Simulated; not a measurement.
# Simulated STM of Ti2NCl2 MXene, 2 layers, AA, part 2 of 3

What would an STM show on Ti2NCl2 MXene, 2 layers, AA at several biases?

Plane-wave DFT, PBE-D3(BJ), built-in PAW (the session's first sound run).

So far. Step 2 (Relaxing the slab): The lattice constant a goes from 3.029 to 3.199 Å.

## Step 3: Band densities for the images

This step: plane-wave DFT, PBE-D3(BJ), built-in PAW; Tersoff-Hamann images.

In the Tersoff-Hamann model the current follows the density of the states between the Fermi level and the bias, at the tip's place. That density is a faint tail, so the mesh is dense, empty bands are added and converged tightly, and narrow windows give the spectrum.

The cell differs from the one that the last finished run ended in (c 60.601 → 30.817 Å).

input.yaml reads:

```yaml
crystal:
  lattice:
    - [3.1990189324, 0.0, 0.0]
    - [-1.5995094662, 2.7704316626, 0.0]
    - [0.0, 0.0, 30.8165524135]
  atoms:
    - { symbol: Cl, position: [0.3333333333, 0.6666666667, 0.2758257928] }
    - { symbol: Ti, position: [0.6666666667, 0.3333333333, 0.3303570962] }
    - { symbol: "N", position: [0.0, 0.0, 0.3632875099] }
    - { symbol: Ti, position: [0.3333333333, 0.6666666667, 0.3962742916] }
    - { symbol: Cl, position: [0.6666666667, 0.3333333333, 0.4505719796] }
    - { symbol: Cl, position: [0.3333333333, 0.6666666667, 0.5494280297] }
    - { symbol: Ti, position: [0.6666666667, 0.3333333333, 0.6037257125] }
    - { symbol: "N", position: [0.0, 0.0, 0.6367124954] }
    - { symbol: Ti, position: [0.3333333333, 0.6666666667, 0.669642905] }
    - { symbol: Cl, position: [0.6666666667, 0.3333333333, 0.7241742072] }
kpoints:
  mp_grid: { grid: [24, 24, 1] }
hamiltonian:
  xc: pbe
  dispersion: d3bj
scf:
  occupations: { method: fermi_dirac, width: 0.05 }
  convergence: { dr2_threshold: 1.0e-09 }
  n_extra_bands: 18
efield:
  axis: 3
  dipole_correction: true
  ramp_position: 0.97
  ramp_width: 0.06
output:
  band_densities:
    - { e_range: [-0.8, 0] }
    - { e_range: [-2.0, 0] }
    - { e_range: [-3.0, 0] }
    - { e_range: [0, 0.8] }
    - { e_range: [0, 2.0] }
    - { e_range: [0, 3.0] }
    - { e_range: [-3.0, -2.8] }
    - { e_range: [-2.8, -2.6] }
    - { e_range: [-2.6, -2.4] }
    - { e_range: [-2.4, -2.2] }
    - { e_range: [-2.2, -2.0] }
    - { e_range: [-2.0, -1.8] }
    - { e_range: [-1.8, -1.6] }
    - { e_range: [-1.6, -1.4] }
    - { e_range: [-1.4, -1.2] }
    - { e_range: [-1.2, -1.0] }
    - { e_range: [-1.0, -0.8] }
    - { e_range: [-0.8, -0.6] }
    - { e_range: [-0.6, -0.4] }
    - { e_range: [-0.4, -0.2] }
    - { e_range: [-0.2, 0.0] }
    - { e_range: [0.0, 0.2] }
    - { e_range: [0.2, 0.4] }
    - { e_range: [0.4, 0.6] }
    - { e_range: [0.6, 0.8] }
    - { e_range: [0.8, 1.0] }
    - { e_range: [1.0, 1.2] }
    - { e_range: [1.2, 1.4] }
    - { e_range: [1.4, 1.6] }
    - { e_range: [1.6, 1.8] }
    - { e_range: [1.8, 2.0] }
    - { e_range: [2.0, 2.2] }
    - { e_range: [2.2, 2.4] }
    - { e_range: [2.4, 2.6] }
    - { e_range: [2.6, 2.8] }
    - { e_range: [2.8, 3.0] }
  band_residual_tolerance: 0.0001
  dos: { projected: true, e_range: [-5, 4] }
  write_potential: true
  write_density: true
  volumetric_format: npy
```

On the command line:

```console
> dft run input.yaml --threads 4 --pin off --max-ram 6144MiB --backend cpu --events-out ev --progress --plain --runs-dir out
```

Numbers of over 12 decimals in the logs are rounded to 6 here.

The log of the run:

```text
[...]
Crystal: 10 atoms, lattice volume = 273.117 Å³
Basis set: ecut = 420 eV, 5431 PW (Γ)
Bands: 61, of which v1, the nominal top of the filled ones, is band 43 counted from 1 (42 counted from 0)
Symmetry: 6 space group operations
k-points: 61 of 576 (time reversal used)
[...]
SCF iter   1: F=—  HF=-15104.635942 eV  |F-HF|=—  |Δ(HF+E_count)|=         —  Δρ=5.10e-3  dr2=4.25e-1  ethr=1.77e-3  p=-0.000 e·Å  D=-1.20e-8 V/Å  ΔV_dip=0.00 eV  dr2_dipole=1.07e-6  V_vac-E_F(+/−)=5.54/5.54 eV  ⟨swp⟩=7.4  Hψ=17048  notcnv=0  defer=208
efield: sawtooth ramp at fractional position 0.9700 (set: `efield.ramp_position`, or a place that a band, a saddle search or an elastic batch's reference lends), width 0.0600; the density the first Hamiltonian is built on has a dipole p = -0.000 e·Å; the dipole correction subtracts the counter field D = -1.20e-8 V/Å, which shifts the + side's vacuum level by +0.00 eV against the − side's; the planar-averaged density in the ramp window peaks in size at 8.3e-6 e/Å³
[...]
SCF iter   2: F=—  HF=-15104.640839 eV  |F-HF|=—  |Δ(HF+E_count)|=   4.90e-3  Δρ=6.80e-3  dr2=3.52e-1  ethr=4.94e-4  p=-0.000 e·Å  D=-6.67e-6 V/Å  ΔV_dip=0.00 eV  dr2_dipole=9.03e-7  V_vac-E_F(+/−)=3.68/3.68 eV  ⟨swp⟩=2.7  Hψ=6374  notcnv=0  defer=445
[...]
SCF iter  10: F=-15104.570458 eV  HF=-15104.570458 eV  |F-HF|=6.37e-11  |Δ(HF+E_count)|=  5.93e-10  Δρ=1.22e-7  dr2=4.43e-11  ethr=1.16e-12  p=0.000 e·Å  D=4.63e-9 V/Å  ΔV_dip=-0.00 eV  dr2_dipole=2.44e-14  V_vac-E_F(+/−)=4.28/4.28 eV  ⟨swp⟩=18.3  Hψ=16261  notcnv=0
SCF 1 converged in 10 iterations: F = -15104.570458 eV  dr2 = 4.43e-11
[...]
NSCF: frozen V_eff on 56 k-points
efield: sawtooth ramp at fractional position 0.9700 (kept from the solve that this one continues, or follows in the run), width 0.0600; the density the first Hamiltonian is built on has a dipole p = 0.000 e·Å; the dipole correction subtracts the counter field D = 4.63e-9 V/Å, which shifts the + side's vacuum level by -0.00 eV against the − side's; the planar-averaged density in the ramp window peaks in size at 4.2e-6 e/Å³
WARN: The output density's exchange-correlation potential varies sharply where the density is thin. Do not read a vacuum level from v_tot or v_xc, or from such a field of the output density. On a cell that repeats whose density bears no net charge and no dipole along the vacuum's axis use v_es (v_loc + v_h of the components); under efield.dipole_correction with no amplitude use v_es + v_field, which holds any externa [...]
SCF converged after 10 iterations
Free energy (F): -15104.570458 eV
[...]
Internal energy: -15104.544188 eV  (E = F + TS)
E sigma→0 (E₀):  -15104.557323 eV
Entropy (-TS):   -0.026270 eV (-2.627 meV/atom)
Fermi energy:    4.257195 eV
Dipole field:    D = -0.000000 V/Å  (p = -0.000000 e·Å, saw-weighted, corrected)
Work function:   Φ+ = 4.2822 eV   Φ− = 4.2822 eV
Levels:          The Fermi level and band energies are counted from a zero that moves with the ramp; work functions are not
[...]
--- Band table (eV; the first three rows and the last of 61) ---
  k-point 0: bands = [... 39 lower, 1.3403, 3.5126, 3.5126, 3.5138, 3.5138, 4.6676, 4.6867, 5.4710, ... 14 higher]
  k-point 1: bands = [... 39 lower, 1.3025, 3.4949, 3.4968, 3.5487, 3.5507, 4.6671, 4.6880, 5.4179, ... 14 higher]
  k-point 2: bands = [... 39 lower, 1.1999, 3.4301, 3.4339, 3.6494, 3.6526, 4.6663, 4.6919, 5.3216, ... 14 higher]
  k-point 60: bands = [... 39 lower, -0.2796, 4.1995, 4.1995, 4.2094, 4.2137, 4.2137, 4.2911, 6.0480, ... 14 higher]
--- Band densities, each state counted as filled ---
  window                                       electrons  max residual (eV)  cut levels
  e_range: [-0.8, 0]                            2.465278             4.3e-6           0
  e_range: [-2, 0]                              5.694444             4.3e-6           0
  e_range: [-3, 0]                              6.083333             4.3e-6           0
  e_range: [0, 0.8]                             3.305556             2.7e-5           0
  e_range: [0, 2]                              17.465278             3.5e-5           0
  e_range: [0, 3]                              25.552083             3.2e-5           0
  e_range: [-3, -2.8]                           0.055556             3.9e-6           0
  e_range: [-2.8, -2.6]                         0.000000                  -           0
  e_range: [-2.6, -2.4]                         0.000000                  -           0
  e_range: [-2.4, -2.2]                         0.000000                  -           0
  e_range: [-2.2, -2]                           0.333333             3.1e-6           0
  e_range: [-2, -1.8]                           0.437500             2.5e-6           0
  e_range: [-1.8, -1.6]                         0.500000             3.9e-6           0
  e_range: [-1.6, -1.4]                         0.416667             3.6e-6           0
  e_range: [-1.4, -1.2]                         0.812500             3.7e-6           0
  e_range: [-1.2, -1]                           0.770833             3.9e-6           0
  e_range: [-1, -0.8]                           0.291667             3.5e-6           0
  e_range: [-0.8, -0.6]                         0.430556             4.0e-6           0
  e_range: [-0.6, -0.4]                         0.520833             3.6e-6           0
  e_range: [-0.4, -0.2]                         0.833333             3.6e-6           0
  e_range: [-0.2, 0]                            0.680556             4.3e-6           0
  e_range: [0, 0.2]                             0.548611             2.3e-5           0
  e_range: [0.2, 0.4]                           0.562500             2.3e-5           0
  e_range: [0.4, 0.6]                           1.236111             2.7e-5           0
  e_range: [0.6, 0.8]                           0.958333             2.5e-5           0
  e_range: [0.8, 1]                             1.083333             3.1e-5           0
  e_range: [1, 1.2]                             2.083333             3.1e-5           0
  e_range: [1.2, 1.4]                           1.687500             2.3e-5           0
  e_range: [1.4, 1.6]                           2.972222             3.3e-5           0
  e_range: [1.6, 1.8]                           3.725694             3.5e-5           0
  e_range: [1.8, 2]                             2.607639             2.9e-5           0
  e_range: [2, 2.2]                             2.208333             3.1e-5           0
  e_range: [2.2, 2.4]                           1.520833             3.4e-5           0
  e_range: [2.4, 2.6]                           0.791667             3.2e-5           0
  e_range: [2.6, 2.8]                           1.190972             3.1e-5           0
  e_range: [2.8, 3]                             2.375000             2.2e-6           0
```

Wall time 60 s (4 threads of Arm Neoverse V2, shared host); peak memory 1.4 GiB; 3.9 min of CPU time.

Numbers from this step:

| Quantity | Value |
| --- | --- |
| energy at zero smearing | -15104.5573 eV |
| work function, upper face | 4.282 eV |
| dipole along the normal | -2.64e-7 e·Å |
| decay constant at -0.8 V | 1.339 Å⁻¹ |
| decay constant at -2 V | 1.359 Å⁻¹ |
| decay constant at -3 V | 1.364 Å⁻¹ |
| decay constant at +0.8 V | 1.102 Å⁻¹ |
| decay constant at +2 V | 1.047 Å⁻¹ |
| decay constant at +3 V | 0.9957 Å⁻¹ |

Tip height over the top atom over a1 and a2. Constant current at the density 1.800e-04 e/Å^3, sample bias +2 V.

Ten even steps from '_' (2.963 Å) to '@' (3.040 Å):
```
::::----------====================----------::::
------------------------------------------------
--------::::::::::::::::::::::::::::------------
------::::::::..............::::::::------------
==----::::::......____......::::::----==========
==----::::....__________....::::----============
====--::....____________....::--====++++++++++++
====--::....__________....::--====++++******++++
++==--::..____________..::--==++++****####****++
++==--::..__________..::--==++****##########****
++==--::....____....::--==++**####%%%%%%%%####**
++==--::..........::--==++**####%%%%%%%%%%####**
++==--::........::--==++**##%%%%@@@@@@@@%%%%##**
++==--::::::::::--==++**##%%%%@@@@@@@@@@%%%%##**
++==--::::::::--==++**####%%@@@@@@@@@@@@%%####**
====--::::::--====++**##%%@@@@@@@@@@@@@@%%##**++
==----::::----==++**##%%%%@@@@@@@@@@@@%%%%##**++
==----------==++++**##%%%%@@@@@@@@@@%%%%##**++++
==--------====++**####%%%%@@@@@@@@%%%%####**++==
----------====++**####%%%%%%%%%%%%%%####**++====
----------====++****######%%%%######****++====--
--::------====++++****##########****++++====----
::::------====++++++************++++++====------
::::------========++++++++++++++========------::
```
Columns: a1 from 0 to 0.958; rows upwards: a2 from 0 to 0.958.

Tip height over the top atom over a1 and a2. Constant current at the density 1.567e-05 e/Å^3, sample bias +3 V.

Values in Å, 12 rows by 16 columns, each cell a mean:
```
4.478 4.480 4.484 4.489 4.495 4.500 4.503 4.505 4.505 4.503 4.498 4.493 4.487 4.483 4.479 4.478
4.483 4.485 4.489 4.493 4.498 4.501 4.503 4.504 4.502 4.499 4.495 4.491 4.487 4.484 4.482 4.482
4.490 4.492 4.495 4.498 4.501 4.502 4.503 4.502 4.501 4.499 4.495 4.493 4.490 4.489 4.488 4.489
4.498 4.499 4.500 4.501 4.503 4.503 4.503 4.502 4.501 4.500 4.499 4.498 4.497 4.497 4.497 4.497
4.504 4.504 4.503 4.503 4.503 4.503 4.503 4.503 4.504 4.504 4.505 4.505 4.505 4.505 4.505 4.505
4.507 4.505 4.503 4.502 4.501 4.502 4.503 4.505 4.507 4.509 4.511 4.512 4.513 4.512 4.511 4.509
4.505 4.503 4.500 4.499 4.499 4.500 4.504 4.507 4.511 4.514 4.517 4.518 4.518 4.516 4.513 4.509
4.500 4.497 4.494 4.494 4.496 4.499 4.504 4.509 4.514 4.518 4.521 4.521 4.519 4.516 4.510 4.506
4.493 4.490 4.489 4.490 4.494 4.498 4.504 4.510 4.515 4.518 4.520 4.519 4.515 4.510 4.504 4.498
4.485 4.483 4.484 4.487 4.492 4.498 4.504 4.510 4.515 4.517 4.516 4.514 4.508 4.502 4.496 4.490
4.479 4.479 4.481 4.485 4.492 4.498 4.504 4.509 4.512 4.513 4.510 4.506 4.500 4.494 4.487 4.482
4.477 4.478 4.481 4.486 4.493 4.498 4.504 4.507 4.508 4.507 4.503 4.499 4.492 4.487 4.481 4.478
```
Columns: a1 from 0 to 0.958; rows upwards: a2 from 0 to 0.958.

Tip height over the top atom over a1 and a2. Constant current at the density 8.334e-08 e/Å^3, sample bias -0.8 V.

Ten even steps from '0' (4.444 Å) to '9' (4.527 Å):
```
999887665544445566788999
998876654433344566788999
988765443322334456788999
887654332111233456788999
876543211111123456788998
766432110001123466788888
765431100001134567788887
654321000001234567888887
654311000011345677888877
543211000112345678888876
543211111123456788888876
543321112334567788888776
544332233445677889988776
554433344556778899988776
655444455667788999988776
666555666778889999988877
766666677788899999988877
777777778888899999888887
888888888888888888888888
888888888888888888888888
999999888888777788888899
999999888777777777888999
999998877766666677788999
999988776655555667788999
```
Columns: a1 from 0 to 0.958; rows upwards: a2 from 0 to 0.958.

Tip height over the top atom over a1 and a2. Constant current at the density 3.064e-07 e/Å^3, sample bias -3 V.

Ten even steps from '_' (4.448 Å) to '@' (4.537 Å):
```
**********++++++================++++++**********
******++++++======----------======++++++********
****++++====------::::::::------====++++********
****++====----::::......::::----====++**********
**++++==--::::............::::--==++++**********
**++==----::..__________..::----==++************
++++==--::..____________..::--==++++****####****
++====--::..__________..::--====++**##########**
++==--::....________....::--==++**############**
++==--::....______....::--==++**####%%%%%%####**
++==--::....____....::--==++**####%%%%%%%%####**
++==--::::......::::--==++**##%%%%%%@@%%%%%%##**
++==----::::::::----==++**##%%%%@@@@@@@@%%%%##**
++====----::----====++**##%%%%@@@@@@@@@@%%%%##**
++====--------====++**##%%%%@@@@@@@@@@@@%%%%##**
++++==========++++**####%%@@@@@@@@@@@@@@%%####**
++++++====++++++**####%%%%@@@@@@@@@@@@%%%%####**
**++++++++++****####%%%%@@@@@@@@@@@@@@%%%%####**
****++++********####%%%%%%@@@@@@@@%%%%%%####****
**************######%%%%%%%%%%%%%%%%%%######****
**************##########%%%%%%%%##########******
****************######################**********
************************************************
**************++++++++++++++++++++++************
```
Columns: a1 from 0 to 0.958; rows upwards: a2 from 0 to 0.958.

Density over a1 and a2. Constant height 4.5 Å over the top atom, sample bias +2 V.

Ten even steps from '0' (7.76 × 1e-6 e/Å³) to '9' (7.90 × 1e-6 e/Å³):
```
000001112222222211100000
000000111222221110000000
000000111111111100000000
000000001111100000000000
110000000000000000111111
111100000000000111111111
211100000000001112222222
221110000000111223333333
322110000001122334444443
322110000011223445555544
322110000112234556666554
322110001122345667776654
322100001223456788887654
321100011234567899987654
321100112345678999987654
211000112345689999986543
210000123456789999876543
110001123456789998765432
100001123456788887654321
000001123456677766543211
000001123455666655432110
000001123445555544321100
000001123344444433211000
000001122333333322110000
```
Columns: a1 from 0 to 0.958; rows upwards: a2 from 0 to 0.958.

Local density of states 4 A over the top atom against energy, zero at the Fermi level; values in e/(Å³ eV):

| energy (eV) | mean over the cell | over Cl (atom 10) | over Ti (atom 9) |
| --- | --- | --- | --- |
| -2.90 | 9.5e-11 | 3.6e-18 | 1.4e-18 |
| -2.70 | 0 | 0 | 0 |
| -2.50 | 0 | 0 | 0 |
| -2.30 | 0 | 0 | 0 |
| -2.10 | 1.1e-7 | 1.9e-7 | 3.6e-8 |
| -1.90 | 2.3e-7 | 3.4e-7 | 1.3e-7 |
| -1.70 | 4.2e-7 | 5.4e-7 | 3.0e-7 |
| -1.50 | 6.2e-7 | 7.0e-7 | 5.4e-7 |
| -1.30 | 1.3e-6 | 1.5e-6 | 1.1e-6 |
| -1.10 | 1.4e-6 | 1.6e-6 | 1.2e-6 |
| -0.90 | 3.2e-7 | 3.5e-7 | 3.0e-7 |
| -0.70 | 1.4e-7 | 2.5e-7 | 5.7e-8 |
| -0.50 | 9.6e-8 | 1.4e-7 | 6.4e-8 |
| -0.30 | 5.3e-7 | 5.0e-7 | 4.3e-7 |
| -0.10 | 8.2e-7 | 8.4e-7 | 7.2e-7 |
| 0.10 | 7.7e-7 | 7.8e-7 | 6.9e-7 |
| 0.30 | 7.2e-7 | 7.9e-7 | 6.4e-7 |
| 0.50 | 1.1e-5 | 1.1e-5 | 1.1e-5 |
| 0.70 | 4.5e-6 | 4.7e-6 | 4.5e-6 |
| 0.90 | 8.5e-6 | 8.7e-6 | 8.4e-6 |
| 1.10 | 3.2e-5 | 3.2e-5 | 3.1e-5 |
| 1.30 | 2.4e-5 | 2.5e-5 | 2.3e-5 |
| 1.50 | 1.5e-5 | 1.7e-5 | 1.4e-5 |
| 1.70 | 8.0e-6 | 8.1e-6 | 8.3e-6 |
| 1.90 | 6.9e-6 | 6.0e-6 | 7.6e-6 |
| 2.10 | 8.0e-6 | 6.8e-6 | 8.4e-6 |
| 2.30 | 8.6e-6 | 8.8e-6 | 8.2e-6 |
| 2.50 | 1.0e-5 | 1.1e-5 | 9.7e-6 |
| 2.70 | 1.8e-5 | 2.1e-5 | 1.8e-5 |
| 2.90 | 5.5e-5 | 6.3e-5 | 5.7e-5 |

States from 0 to 0.8 eV. Planar mean of the window's density against height over the top atom:

```
height over the top atom (Å)  planar mean of the window's density (e/Å³)
                        1.50                                      7.2e-4
                        1.75                                      4.3e-4
                        2.00                                      2.5e-4
                        2.25                                      1.5e-4
                        2.50                                      8.9e-5
                        2.75                                      5.2e-5
                        3.00                                      3.0e-5
                        3.25                                      1.8e-5
                        3.50                                      1.0e-5
                        3.75                                      5.9e-6
                        4.00                                      3.4e-6
                        4.25                                      1.9e-6
                        4.50                                      1.1e-6
                        4.75                                      6.5e-7
                        5.00                                      3.7e-7
                        5.25                                      2.2e-7
                        5.50                                      1.3e-7
                        5.75                                      7.3e-8
                        6.00                                      4.2e-8
                        6.25                                      2.5e-8
                        6.50                                      1.4e-8
                        6.75                                      8.5e-9
                        7.00                                      5.0e-9
```

Projected DOS per atom over height of the atomic layer and energy from the Fermi level. Layers: Cl Ti N Ti Cl Cl Ti N Ti Cl from below.

Ten even steps from '_' (0.00 states/eV) to '@' (3.97 states/eV), each cell a mean:
```
__::..::____::..::__
__==::==____==::==__
__==..--____--..==__
__::__::____::__::__
__++__++____++__++__
__@@__@@____@@__@@__
__++__++____++__++__
__--__--____--__--__
__::__::____::__::__
__..__..____..__..__
__::__::____::__::__
__..__..____..__..__
__..__..____..__..__
__..__..____..__..__
__..__..____..__..__
____________________
____________________
____________________
..______....______..
--______----______--
==..==..====..==..==
==..--..====..--..==
```
Columns: height of the atomic layer (Å) from 8.5 to 22.3 (not evenly spaced); rows upwards: energy from the Fermi level (eV) from -4.97 to 3.92.

Band density in the ca plane at fractional y = 0.333, with atoms of Ti and Cl within 0.2 Å of it.

Ten steps, logarithmic in the rise over the least value, from '0' (0.00 Å⁻³) to '9' (0.35 Å⁻³), each cell a mean:
```
00000000000000000000113566544432112221000001
00000000000000000000124798654321023321000000
00000000000000000000125899753210011221000001
00000000000000000000124788654321023321000000
00000000000000000001113565544432112211000011
00000000000000000011111333333454310000000111
00000000000000000012111223332355310000000111
00000000000000000011111334333444211100000111
```
Columns run along c (16.0 Å, from fractional 0.04 to 0.56 of the cell), rows up along a (3.2 Å). Atoms in or near the plane, at fractional coordinates: Ti at (0.33, 0.67), Cl at (0.45, 0.67).

(Continued in part 3 of 3.)

[Logs are printed without paths, hosts, clocks, repeated set-up lines and the standing remarks that a program may print on its own settings, such as how far it seeks lower states.]

[Hosts, paths, dates, database ids (printed as entryN), source tags and the programs' standing remarks are cut or masked in the printed files.]
